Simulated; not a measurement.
# TiZnSe3 (model cell, started as cubic perovskite with Ti in the octahedra): phonon inputs changed, part 2 of 2

Wanted: the effect of changed and faulty phonon settings on TiZnSe3 (model cell, started as cubic perovskite with Ti in the octahedra).

DFT PBE, scalar-relativistic, plane waves, PAW; PAW set soft_1.

So far, highest frequency on the path or at a solved wavevector (cm⁻¹): step 3 (phonons on a q mesh) 252.

The structure was built from a prototype and need not be the compound's stable phase.

## Step 5: Test: Methfessel-Paxton smearing 0.05 eV

The change under test: Methfessel-Paxton smearing 0.05 eV. Smearing changes how the states near the Fermi level or the gap screen a displacement.

This step: DFT PBE, scalar-relativistic, plane waves, PAW; PAW set soft_1.

input.yaml

```yaml
crystal:
  lattice:
    - [4.9563954824, 0.0, 0.0]
    - [0.0, 4.9563954824, 0.0]
    - [0.0, 0.0, 4.9563954824]
  atoms:
    - { symbol: Zn, position: [0.0, 0.0, 0.0] }
    - { symbol: Ti, position: [0.5, 0.5, 0.5] }
    - { symbol: Se, position: [0.5, 0.5, 0.0] }
    - { symbol: Se, position: [0.5, 0.0, 0.5] }
    - { symbol: Se, position: [0.0, 0.5, 0.5] }
kpoints:
  mp_grid: { grid: [8, 8, 8] }
hamiltonian:
  xc: pbe
  pseudopotentials: { kind: paw, paw: { folder: soft_1 } }
scf:
  occupations: { method: methfessel_paxton, width: 0.05 }
output:
  eigenvalues: true
phonons:
  method: dfpt
  qmesh: [2, 2, 2]
  temperatures: { t_max: 1000, t_step: 50 }
  qpath:
    path:
      - [[0.0, 0.0, 0.0], [0.0, 0.5, 0.0], [0.5, 0.5, 0.0], [0.0, 0.0, 0.0], [0.5, 0.5, 0.5], [0.0, 0.5, 0.0]]
      - [[0.5, 0.5, 0.5], [0.5, 0.5, 0.0]]
    npoints: 10
```

The run is started by

```
$ dft run input.yaml --threads 4 --pin off --max-ram 16384MiB --backend cpu --events-out ev --progress --plain --runs-dir out
```

Numbers of over 12 decimals in the logs are rounded to 6 here.

Log:

```text
Engine: dft, aarch64-unknown-linux-gnu
Pseudopotentials: kind: paw
Pseudopotential: Zn, paw, valence charge 12, recommended cutoff 420 eV (normal), soft_1/Zn.paw
Pseudopotential: Ti, paw, valence charge 12, recommended cutoff 420 eV (normal), soft_1/Ti.paw
Pseudopotential: Se, paw, valence charge 16, recommended cutoff 420 eV (normal), soft_1/Se.paw
Functional definition: PBE
  parameter kappa = 0.804
  parameter beta = 0.066725
  exchange = pbe_x(kappa = kappa, mu = beta*pi^2/3)
  correlation = pbe_c(beta = beta)
Crystal: 5 atoms, lattice volume = 121.758 Å³
Basis set: ecut = 420 eV, 2373 PW (Γ), exchange–correlation on 72×72×72 points (8 copies of the dense FFT grid, shifted against one another)
Bands: 44, of which v1, the nominal top of the filled ones, is band 36 counted from 1 (35 counted from 0)
Symmetry: 48 space group operations
k-points: 35 of 512
Non-local potential: Zn, projectors of the file, l = 0: 2, l = 1: 2, l = 2: 3, l = 3: 1
Non-local potential: Ti, projectors of the file, l = 0: 3, l = 1: 2, l = 2: 3, l = 3: 1
Non-local potential: Se, projectors of the file, l = 0: 2, l = 1: 2, l = 2: 3, l = 3: 1
PAW form: soft (Blöchl's): semilocal exchange-correlation on the pseudo side does not see the compensation charge
PAW one-centre angular grid: Zn, 590 points (default); XC on 64 Gauss nodes
PAW one-centre angular grid: Ti, 590 points (default); XC on 64 Gauss nodes
PAW one-centre angular grid: Se, 590 points (default); XC on 64 Gauss nodes
Initial density: superposition of atomic densities (chi_scale 0.1, normalization cell, long waves kept (reshape's long-wave potential 0.00 eV rms))
Initial wavefunctions: pseudopotential atomic-orbital guess
Functional: x = pbe(κ = 0.804, μ = 0.219515), c = pbe(β = 0.066725)
SCF iter   1: F=—  HF=-22231.941463 eV  |F-HF|=—  |Δ(HF+E_count)|=         —  Δρ=1.76e-1  dr2=7.21e1  ethr=3.10e-3  ⟨swp⟩=6.5  Hψ=5563  notcnv=0
preconditioner: auto → LDOS  [insulator: Δε(μ)=0.051 eV  Ē_g=7.949 eV  σ=0.050 eV  W_gap=0.65  n_scr=26 (ndim 8)  ℏωp=19.6 eV  f_vac=0.011  D(μ)=4.57/eV (n_scr^D=32)  ε∞_Penn≈7.1  β→1.0]
SCF iter   2: F=—  HF=-22228.360818 eV  |F-HF|=—  |Δ(HF+E_count)|=    3.58e0  S|Δr|=    0.00e0  Δρ=7.35e-2  dr2=4.07e0  ethr=3.10e-3  ⟨swp⟩=3.1  Hψ=3158  notcnv=0  defer=79
SCF iter   3: F=—  HF=-22227.578062 eV  |F-HF|=—  |Δ(HF+E_count)|=   7.83e-1  S|Δr|=    0.00e0  Δρ=3.84e-2  dr2=1.68e0  ethr=3.10e-3  ⟨swp⟩=3.1  Hψ=2979  notcnv=0  defer=78
SCF iter   4: F=—  HF=-22227.173985 eV  |F-HF|=—  |Δ(HF+E_count)|=   4.04e-1  S|Δr|=    0.00e0  Δρ=1.18e-2  dr2=2.54e-1  ethr=2.33e-3  ⟨swp⟩=2.0  Hψ=2503  notcnv=0  defer=87
SCF iter   5: F=—  HF=-22227.147098 eV  |F-HF|=—  |Δ(HF+E_count)|=   2.69e-2  S|Δr|=    0.00e0  Δρ=1.63e-3  dr2=5.27e-3  ethr=3.52e-4  ⟨swp⟩=2.2  Hψ=1995  notcnv=0  defer=87
SCF iter   6: F=—  HF=-22227.146827 eV  |F-HF|=—  |Δ(HF+E_count)|=   2.71e-4  S|Δr|=    0.00e0  Δρ=5.34e-4  dr2=2.65e-4  ethr=7.33e-6  ⟨swp⟩=2.6  Hψ=2614  notcnv=0  defer=87
SCF iter   7: F=—  HF=-22227.146792 eV  |F-HF|=—  |Δ(HF+E_count)|=   3.58e-5  S|Δr|=    0.00e0  Δρ=1.50e-4  dr2=4.09e-5  ethr=3.68e-7  ⟨swp⟩=2.0  Hψ=2677  notcnv=0  defer=87
SCF iter   8: F=—  HF=-22227.146781 eV  |F-HF|=—  |Δ(HF+E_count)|=   1.06e-5  S|Δr|=    0.00e0  Δρ=3.82e-5  dr2=3.68e-6  ethr=5.68e-8  ⟨swp⟩=2.0  Hψ=2675  notcnv=0  defer=87
SCF iter   9: F=—  HF=-22227.146779 eV  |F-HF|=—  |Δ(HF+E_count)|=   1.94e-6  S|Δr|=    0.00e0  Δρ=1.46e-5  dr2=5.18e-7  ethr=5.11e-9  ⟨swp⟩=1.8  Hψ=1520  notcnv=0  defer=87
SCF iter  10: F=—  HF=-22227.146779 eV  |F-HF|=—  |Δ(HF+E_count)|=   3.41e-8  S|Δr|=    0.00e0  Δρ=6.25e-6  dr2=6.84e-8  ethr=7.19e-10  ⟨swp⟩=2.0  Hψ=1710  notcnv=0  defer=87
SCF iter  11: F=—  HF=-22227.146779 eV  |F-HF|=—  |Δ(HF+E_count)|=   7.22e-9  S|Δr|=    0.00e0  Δρ=1.27e-6  dr2=2.93e-9  ethr=9.50e-11  ⟨swp⟩=1.6  Hψ=1491  notcnv=0  defer=87
SCF iter  12: F=—  HF=-22227.146779 eV  |F-HF|=—  |Δ(HF+E_count)|=  3.93e-10  S|Δr|=    0.00e0  Δρ=1.02e-7  dr2=1.04e-11  ethr=4.07e-12  ⟨swp⟩=2.0  Hψ=1641  notcnv=0  defer=87
SCF iter  13: F=-22227.146779 eV  HF=-22227.146779 eV  |F-HF|=0.00e0  |Δ(HF+E_count)|=    0.00e0  S|Δr|=    0.00e0  Δρ=5.83e-8  dr2=2.26e-12  ethr=1.00e-12  ⟨swp⟩=11.2  Hψ=7522  notcnv=0
SCF 1 converged in 13 iterations: F = -22227.146779 eV  dr2 = 2.26e-12
[...]
eigensolver tolerance schedule: the retry pair's looser diagonalisation over-reported the residual by 427478.69 of it (diagonalisation noise at an unbounded share of the residual, at the tolerance the schedule requests for it); recorded, not acted on — ethr = c·dr2/N_el stays at c = 1.0e-1
[...]
SCF 2 converged in 5 iterations: F = -22227.146779 eV  dr2 = 6.86e-12
[...]
phonons: the bands overlap, so this run is a metal and interpolates without the dipole-dipole term. If the crystal is really an insulator or semiconductor, its LO-TO splitting is missing
NSCF: frozen V_eff on 35 k-points
NSCF: frozen V_eff on 125 k-points
DFPT response loops at q = (0, 0, 0) (fractional): preconditioner auto → Kerker (q_TF=auto, 2.500 Å⁻¹) (partly filled bands, converged f_vac=0.022); β = 1.00, the filter's whole step (`scf.mixing.beta` (0.50) is not read by the response loops under this deck's `scf.mixing.preconditioner`; to damp them name `kerker` or `kerker_dos`, under which they read `scf.mixing.beta`, and type it under 1.00, their step now; both keys bind the ground state too); Broyden in place of MSR1
NSCF: frozen V_eff on 250 k-points
DFPT response loops at q = (0, 0, -0.5) (fractional): mixed as the last ones told, above
NSCF: frozen V_eff on 250 k-points
DFPT response loops at q = (0, -0.5, -0.5) (fractional): mixed as the last ones told, above
```

The job ended after 5.9 min (4 threads of Arm Neoverse V1, shared host; peak memory 1.9 GiB).

The run was cut off at the time limit after its SCF cycle had converged; no result of it is taken.

The program's message: “Warning:”

## Step 6: What came out

* highest optical mode at the zone centre (no LO-TO term), base: 195 cm⁻¹
* lowest optical zone-centre mode, base: -144 cm⁻¹

**Reading.** With Raman by displacements the run was refused at the start: Raman tensors asked of finite displacements. With Methfessel-Paxton smearing 0.05 eV the run was stopped at its time limit after 351 s, which says nothing on the setting. The base run itself has imaginary modes: it ran to its end, but the structure is not a minimum. With no gap, or one that is small against the smearing, the frequencies hang on the k mesh and the smearing, most of all near Kohn anomalies. The starting cell was built on a prototype and not taken from a measurement, so the phase need not exist. These are harmonic frequencies at zero temperature: anharmonic shifts, linewidths and thermal expansion are left out.

[Logs are printed without paths, hosts, clocks, repeated set-up lines and the standing remarks that a program may print on its own settings, such as how far it seeks lower states.]

[Hosts, paths, dates, database ids (printed as entryN), source tags and the programs' standing remarks are cut or masked in the printed files.]
